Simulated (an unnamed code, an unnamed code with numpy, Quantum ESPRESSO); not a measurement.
# Quantum ESPRESSO and the unnamed code on the carriers of ZnH2 (invented, CdI2 type), part 4 of 4

How far can the band-edge numbers of ZnH2 (invented, CdI2 type) be trusted? Compute them twice, with different programs.

Quantum ESPRESSO 7.5 and the unnamed code; DFT PBEsol, scalar-relativistic, plane waves, GBRV ultrasoft pseudopotentials (the session's first sound run).

So far, bulk modulus (GPa): step 6 (deformation potentials, Quantum ESPRESSO) 14.8.

## 9. Bands over the whole zone, the unnamed code

This step: DFT PBEsol, scalar-relativistic, plane waves, PAW (unnamed code).

The input, input.yaml:

```yaml
crystal:
  lattice:
    - [2.7388222039, 0.0, 0.0]
    - [-1.369411102, 2.3718896051, 0.0]
    - [0.0, 0.0, 4.262202434]
  atoms:
    - { symbol: Zn, position: [0.0, 0.0, 0.0] }
    - { symbol: H, position: [0.3333333333, 0.6666666667, 0.230572141] }
    - { symbol: H, position: [0.6666666667, 0.3333333333, 0.769427859] }
kpoints:
  mp_grid: { grid: [12, 12, 6] }
  band_path:
    path:
      - [[0.0, 0.0, 0.0], [0.5, 0.0, 0.0], [0.33333333, 0.33333333, 0.0], [0.0, 0.0, 0.0], [0.0, 0.0, 0.5], [0.5, 0.0, 0.5], [0.33333333, 0.33333333, 0.5], [0.0, 0.0, 0.5]]
      - [[0.5, 0.0, 0.5], [0.5, 0.0, 0.0]]
      - [[0.33333333, 0.33333333, 0.5], [0.33333333, 0.33333333, 0.0]]
    npoints: 8
hamiltonian:
  xc: pbesol
scf:
  occupations: { method: gaussian, width: 0.01 }
  n_extra_bands: 9
output:
  eigenvalues: true
  boltztrap: { nscf_kmesh: [18, 18, 10] }
checkpoint:
  read: start.run
  write: ck
  compress: false
  write_wavefunctions: false
  write_every: 100000
```

Run with:

```sh
> dft run input.yaml --threads 4 --pin off --max-ram 9216MiB --backend cpu --events-out ev --progress --plain --runs-dir out
```

Numbers of over 12 decimals in the logs are rounded to 6 here.

Log:

```text
Warning: checkpoint.read: basis.xc_grid differs: saved 2, current 1 (points along each axis for each point of the dense box; where the key is left out runs that use forces, runs that use the stress, dielectric runs by a finite field, finite-displacement phonons, runs of phonons.displacement_patterns under a GGA or a meta-GGA, phonons by method: dfpt, dielectric runs by the response, runs on support functions, runs on [...]
[...]
--- Band table (eV; the first three rows and the last of 100) ---
  k-point 0: bands = [... 3 lower, -2.2031, -1.7499, -1.7499, 1.1657, 8.4608, 18.1549, 19.5362, 21.9747, ... 5 higher]
  k-point 1: bands = [... 3 lower, -2.2029, -1.7506, -1.7506, 0.6110, 9.4537, 18.0944, 19.2973, 22.0800, ... 5 higher]
  k-point 2: bands = [... 3 lower, -2.0889, -1.7521, -1.7521, -0.3919, 11.7730, 17.0580, 19.2270, 22.3125, ... 5 higher]
  k-point 99: bands = [... 3 lower, -2.1420, -1.7890, 3.0910, 3.0910, 6.9267, 9.8909, 9.8909, 10.1093, ... 5 higher]
[key lines of the parts left out:]
SCF converged after 2 iterations
Free energy (F): -3311.403870 eV
Fermi energy:    5.289137 eV
```

Elapsed: 2 s, on 4 threads of Arm Neoverse V1, shared host; peak memory 0.36 GiB; 6.8 s of CPU time.

Numbers from this step:

```yaml
free_energy: -3311.4039 eV
energy_per_atom: -1103.8013 eV
gap_on_the_ground_state_mesh: 1.748 eV
direct_gap_on_the_ground_state_mesh: 3.177 eV
```

Electronic bands along the path, in eV, zero at the Fermi level of the run; v1 is the highest filled band, c1 the lowest empty one:

```csv
point,v2,v1,c1,c2,c3,c4
Γ,-7.04,-4.12,3.17,12.87,14.25,16.69
halfway,-7.09,-2.16,4.52,5.93,9.83,12.05
M,-5.51,-2.25,3.46,4.56,8.42,9.96
halfway,-4.43,-2.05,2.67,5.25,6.99,8.86
K,-2.50,-2.50,0.87,6.72,6.72,7.67
halfway,-6.92,-1.69,4.98,6.25,6.39,11.84
Γ,-7.04,-4.12,3.17,12.87,14.25,16.69
halfway,-7.04,-5.19,5.22,12.50,13.89,16.90
A,-7.04,-6.21,8.98,9.63,14.15,16.73
halfway,-7.07,-3.98,5.97,7.81,11.32,12.56
L,-5.10,-1.87,1.91,2.15,10.43,11.60
halfway,-4.06,-1.73,2.05,2.82,6.16,8.68
H,-2.20,-2.20,1.64,4.60,4.60,4.82
halfway,-6.77,-3.44,5.97,6.47,9.15,11.52
A,-7.04,-6.21,8.98,9.63,14.15,16.73
jump to L,-5.10,-1.87,1.91,2.15,10.43,11.60
halfway,-5.31,-2.08,2.49,3.29,9.83,10.18
M,-5.51,-2.25,3.46,4.56,8.42,9.96
jump to H,-2.20,-2.20,1.64,4.60,4.60,4.82
halfway,-2.36,-2.36,1.19,5.46,5.46,6.09
K,-2.50,-2.50,0.87,6.72,6.72,7.67
```

The electronic bands as a text plot (rows in eV, shown from -7.1 to 4.8 only):

```
    4.6 |   +   ++     +                +     ++  +         +
    4.1 |  + +          + ++           +      +            +
    3.6 | +     ++          +  +                ++          +
    3.1 |+    ++  +          ++          +   +   +        ++
    2.6 |              +                +   +            ++
    2.1 |          +                      ++++  +        +
    1.6 |           + +                  +    ++             +
    1.1 |            +                                        +++
    0.6 |
    0.1 |
   -0.4 |
   -0.9 |              **
   -1.4 |    **       *                         **
   -1.9 |      *   **    *               ******          **
   -2.4 |   *   ***  *    **            *      *  *        ******
   -2.9 |  *                           *      *
   -3.4 | *         *       *                   *  *
   -3.9 |*         *  *      *        *      *
   -4.4 |                     **            *       *
   -4.9 |         *                  *    **     *
   -5.4 |       **     *        *   *    *           **  ****
   -5.9 |      *                 * *              *    *
   -6.3 |               *         *     *               *
   -6.8 |******          ***************           ******
         Γ      M    K        Γ   A       L    H       A|L M|H  K
```

On this path the gap is indirect, 1.75 eV, with the valence top between K and Γ and the conduction bottom at K. The least direct gap is 2.92 eV.

## 10. Effective masses, the unnamed code

input.yaml, the sections that differ from step 9:

```yaml
kpoints:
  mp_grid: { grid: [12, 12, 6] }
output:
  eigenvalues: true
  eigenstates:
    kpoints:
      - [0.333333333, 0.333333333, 0.0]
      - [0.33682051, 0.331589745, 0.0]
      - [0.333333333, 0.336353317, 0.0]
      - [0.333333333, 0.333333333, 0.005426805]
      - [0.33579914, 0.334235881, 0.0]
      - [0.33579914, 0.329964979, 0.0]
      - [0.33579914, 0.33210043, 0.00383733]
      - [0.33579914, 0.33210043, -0.00383733]
      [... 151 more points cut here ...]
# crystal, hamiltonian, scf, checkpoint: as in step 9
```

Log:

```text
[...]
Crystal: 3 atoms, lattice volume = 27.688 Å³
Basis set: ecut = 420 eV, 537 PW (Γ)
Bands: 16, of which v1, the nominal top of the filled ones, is band 7 counted from 1 (6 counted from 0)
Symmetry: 12 space group operations
[...]
k-points: 100 of 864
[...]
--- Band table (eV; the first three rows and the last of 100) ---
  k-point 0: bands = [... 3 lower, -2.2031, -1.7499, -1.7499, 1.1657, 8.4608, 18.1549, 19.5362, 21.9747, ... 5 higher]
  k-point 1: bands = [... 3 lower, -2.2029, -1.7506, -1.7506, 0.6110, 9.4537, 18.0944, 19.2973, 22.0800, ... 5 higher]
  k-point 2: bands = [... 3 lower, -2.0889, -1.7521, -1.7521, -0.3919, 11.7730, 17.0580, 19.2270, 22.3125, ... 5 higher]
  k-point 99: bands = [... 3 lower, -2.1420, -1.7890, 3.0910, 3.0910, 6.9267, 9.8909, 9.8909, 10.1093, ... 5 higher]
[key lines of the parts left out:]
SCF converged after 2 iterations
Free energy (F): -3311.403870 eV
Fermi energy:    5.289137 eV
```

The job ended after 1.3 s (4 threads; peak memory 0.36 GiB; 4.1 s of CPU time).

Numbers from this step:

| Property | Result |
| --- | --- |
| gap | 1.690 eV |
| least direct gap at the extrema | 3.166 eV |

Principal masses from central differences at 0.008 and 0.03 1/Å; none where several bands meet, where no mass tensor could be fitted or where the gap at the point is too small for a parabola. Band extrema:

```csv
band,point,k1,k2,k3,valleys in the zone,degeneracy,E - E_VBM (eV),direct gap there (eV),m1 (m_e),m2 (m_e),m3 (m_e),DOS mass of one valley (m_e),conductivity mass (m_e),non-parabolicity (1/eV)
conduction,K,0.3333,0.3333,0,2,1,1.69,3.379,0.215,0.215,1.54,0.414,0.301,-
conduction,"(0,0.44,-0.42)",0,0.4403,-0.4179,6,1,2.263,3.166,0.133,0.761,1.12,0.483,0.308,-
valence,Γ-K 0.70,0.2347,0.2347,0,6,1,0,3.992,0.31,0.539,1.15,0.577,0.504,-
```

Cartesian directions of the cell. Directional masses, by row:

```csv
band,point,branch from the edge,offset from the edge (eV),m along 100 (m_e),m along 010 (m_e),m along 001 (m_e),m along 110 (m_e),m along 101 (m_e),m along 011 (m_e),m along 111 (m_e)
conduction,K,1,0,0.215,0.215,1.54,0.215,0.377,0.377,0.301
conduction,"(0,0.44,-0.42)",1,0,1.12,0.136,0.674,0.242,0.841,0.184,0.255
valence,Γ-K 0.70,1,0,0.476,0.358,0.991,0.32,0.815,0.476,0.421
```

The refined gap is 1.690 eV, 58 meV under the value on the ground-state mesh, which misses an extremum.

## 11. Transport from the interpolated bands, the unnamed code

This step: DFT PBEsol, scalar-relativistic, plane waves, PAW (unnamed code with numpy post-processing).

This step gave:

| Quantity | Value |
| --- | --- |
| hole density-of-states mass at 300 K | 2.06 m_e, all valleys |
| electron density-of-states mass at 300 K | 0.682 m_e, all valleys; rough where light |
| gap used | 1.690 eV |

Mean of the diagonal. The Seebeck coefficient by n-type doping:

```csv
n-type doping (cm^-3),300 K (μV/K),600 K (μV/K),900 K (μV/K)
1.0e17,-638,-728,-782
1.0e18,-440,-530,-586
3.0e18,-347,-436,-491
1.0e19,-247,-334,-388
3.0e19,-,-243,-296
1.0e20,-,-152,-200
3.0e20,-,-86.7,-127
1.0e21,-25.8,-54.7,-88.4
```

Mean of the diagonal. The Seebeck coefficient by p-type doping:

```csv
p-type doping (cm^-3),300 K (μV/K),600 K (μV/K),900 K (μV/K)
1.0e17,787,883,942
1.0e18,589,685,747
3.0e18,494,590,652
1.0e19,391,487,549
3.0e19,299,393,455
1.0e20,202,292,353
3.0e20,125,206,263
1.0e21,66.4,126,175
```

Settings: bands on 18×18×10 points, 1863 star functions (5 a point), sums on 96×96×55; no shift of the gap.

The thermal density-of-states mass of electrons, 0.68 mₑ, agrees with 0.66 mₑ from the curvature and the valley count.

## 12. Deformation potentials, the unnamed code

Numbers from this step:

```yaml
modulus_for_uniform_scaling_voigt: 43.1 GPa
conduction_volume_potential: -4.702 eV, from the electrostatic potential at the nuclei
valence_volume_potential: -2.63 eV, from the electrostatic potential at the nuclei
longitudinal_constants: 119.8, 119.8, 17 GPa, along x, y and z of the run's Cartesian frame, ions relaxed
effective_acoustic_potentials: 6.16, 3.05 eV, electrons and holes, as the scattering model takes them: the volume part, with a shear part where a uniaxial potential or b and d were obtained; below cubic symmetry the r.m.s. over the strain directions that were run, each counted once
bulk_modulus: 14.5 GPa
volume_deformation_potential_of_the_gap: -2.071 eV, dE_gap/dlnV
pressure_coefficient_of_the_gap: -200.5 meV/GPa
```

Central differences at +-0.005; hydro per unit volume strain; mean over a degenerate set; potential at the nuclei: smooth potential under a Gaussian of 0.2 Å, mean over atoms; neither reference gives absolute potentials. Deformation, by row:

```csv
strain,band,point,kx (Å⁻¹),ky (Å⁻¹),kz (Å⁻¹),"dE/d(strain), from the electrostatic potential at the nuclei (eV)",the same from the deepest semicore band (eV),lowest branch less the mean (eV),highest branch less the mean (eV)
hydro,conduction,K,-1.529,0,0,-4.702,-,-,-
hydro,conduction,"(0,0.44,-0.42)",-1.01,0.583,0.616,-1.055,-,-,-
hydro,valence,Γ-K 0.70,-1.077,0,0,-2.63,-,-,-
xx,conduction,K,-1.529,0,0,-8.328,-,-,-
xx,conduction,"(0,0.44,-0.42)",-1.01,0.583,0.616,-5.675,-,-,-
xx,conduction,"(0,0.44,-0.42)",0,-1.166,0.616,3.325,-,-,-
xx,valence,Γ-K 0.70,-1.077,0,0,-6.435,-,-,-
xx,valence,Γ-K 0.70,-0.538,-0.933,0,-1.192,-,-,-
zz,conduction,K,-1.529,0,0,2.557,-,-,-
zz,conduction,"(0,0.44,-0.42)",-1.01,0.583,0.616,2.419,-,-,-
zz,valence,Γ-K 0.70,-1.077,0,0,-1.952,-,-,-
```

One per cent more volume, by uniform scaling, moves the gap of 1.69 eV by -21 meV.

## 13. Zone-centre phonons and dielectric response, the unnamed code

Phonons follow from the second derivative of the energy, found here by linear response.

This step: DFT PBEsol, scalar-relativistic, plane waves, PAW (unnamed code).

input.yaml, the sections that differ from step 10:

```yaml
scf:
  occupations: { method: fixed }
output:
  eigenvalues: true
phonons:
  method: dfpt
  dielectric: true
  rigid_motions: translations
# crystal, kpoints, hamiltonian: as in step 10
# checkpoint: removed
```

Log:

```text
[...]
Crystal: 3 atoms, lattice volume = 27.688 Å³
Basis set: ecut = 420 eV, 537 PW (Γ), exchange–correlation on 40×40×60 points (8 copies of the dense FFT grid, shifted against one another)
Bands: 11, of which v1, the nominal top of the filled ones, is band 7 counted from 1 (6 counted from 0)
Symmetry: 12 space group operations
k-points: 242 of 864 (irreducible under 2 space group operations, time reversal used)
[...]
optical modes at Γ + LO–TO along q̂ = [1.0000, 0.0000, 0.0000]:
      ω (cm⁻¹)  modes    IR ((D/Å)²/amu)
[...]
optical modes at Γ + LO–TO along q̂ = [0.0000, 1.0000, 0.0000]:
      ω (cm⁻¹)  modes    IR ((D/Å)²/amu)
[...]
optical modes at Γ + LO–TO along q̂ = [0.0000, 0.0000, 1.0000]:
      ω (cm⁻¹)  modes    IR ((D/Å)²/amu)
        417.11      2           145.5776
        989.24      2             0.0000
        993.76      1             6.3796
       1138.59      1             0.0000
[key lines of the parts left out:]
SCF converged after 8 iterations
Free energy (F): -3311.403846 eV
Fermi energy:    4.414894 eV
```

Run time: 26 s. Hardware: 4 threads; peak memory 0.7 GiB; 99 s of CPU time.

This step gave:

```
free energy : -3311.4038 eV
VBM k       : 0.25, 0.25, 0
CBM k       : 0.3333, 0.3333, 0
point group : -3m
```

ε∞:

```
9.20 0.00 0.00
0.00 9.20 0.00
0.00 0.00 3.95
```

ε₀ (ions relaxed, fixed cell):

```
41.43  0.00  0.00
 0.00 41.43  0.00
 0.00  0.00  4.52
```

Born charge (rows field, columns displacement) (e), principal values of the symmetric part by kind of site:

```csv
atom,atoms with these values,low,middle,high,mean
Zn1,1,0.74,2.48,2.48,1.90
H2,2,-1.24,-1.24,-0.37,-0.95
```

In full for H2:

```
-1.24  0.00  0.00
 0.00 -1.24  0.00
 0.00  0.00 -0.37
```

The ions raise the dielectric constant from 7.45 to 29.1, as means over the axes. At Γ itself the modes leave out the LO-TO term; with it the longitudinal polar modes lie above their transverse partners.

## 14. What came out

```
gap                                     : 1.69 (Quantum ESPRESSO), 1.69 (unnamed code) eV
electron conductivity mass              : 0.301 (Quantum ESPRESSO), 0.301 (unnamed code) mₑ
Seebeck, n-type 1e19 cm⁻³, 300 K        : -247 (Quantum ESPRESSO), -247 (unnamed code) µV/K
Seebeck, p-type 1e19 cm⁻³, 300 K        : 391 (Quantum ESPRESSO), 391 (unnamed code) µV/K
volume deformation potential of the gap : -2.05 (Quantum ESPRESSO), -2.07 (unnamed code) eV
pressure coefficient of the gap         : -198 (Quantum ESPRESSO), -200 (unnamed code) meV/GPa
bulk modulus                            : 14.8 (Quantum ESPRESSO), 14.5 (unnamed code) GPa
ε∞                                      : 7.42 (Quantum ESPRESSO), 7.45 (unnamed code)
static dielectric constant              : 28.8 (Quantum ESPRESSO), 29.1 (unnamed code)
```

In words: The gaps differ by 4 meV. Among the quantities of the table that exceed 0.2 in their units, and the masses, the largest relative difference is in the bulk modulus (2.0 %), and the median over these 9 is 0.4 %. The programs use different potentials, which explains part of the differences. The dielectric responses stand on different k-meshes in the two programs, which bears on ε∞ and the Born charges. Potentials of a single edge depend on each program's reference level, so only differences of edges are ranked here. The runs shown took, of CPU time, 1.8 min in the unnamed code, on shared hosts. The structure was relaxed in Quantum ESPRESSO beforehand. The strained runs behind the potentials are not shown. Semilocal functionals usually give gaps that are too small, and light masses that are too light along with them. The structure was built on a prototype and is not known to exist; its stability against other structures was not tested. Below cubic symmetry pressure strains the axes unequally, so the pressure coefficient is built from the potentials along the axes and differs from −a/B.

[Launcher and loader lines and one remark on files are left out of these logs.]

[Logs are printed without paths, hosts, clocks, repeated set-up lines and the standing remarks that a program may print on its own settings, such as how far it seeks lower states.]

[Hosts, paths, dates, database ids (printed as entryN), source tags and the programs' standing remarks are cut or masked in the printed files.]
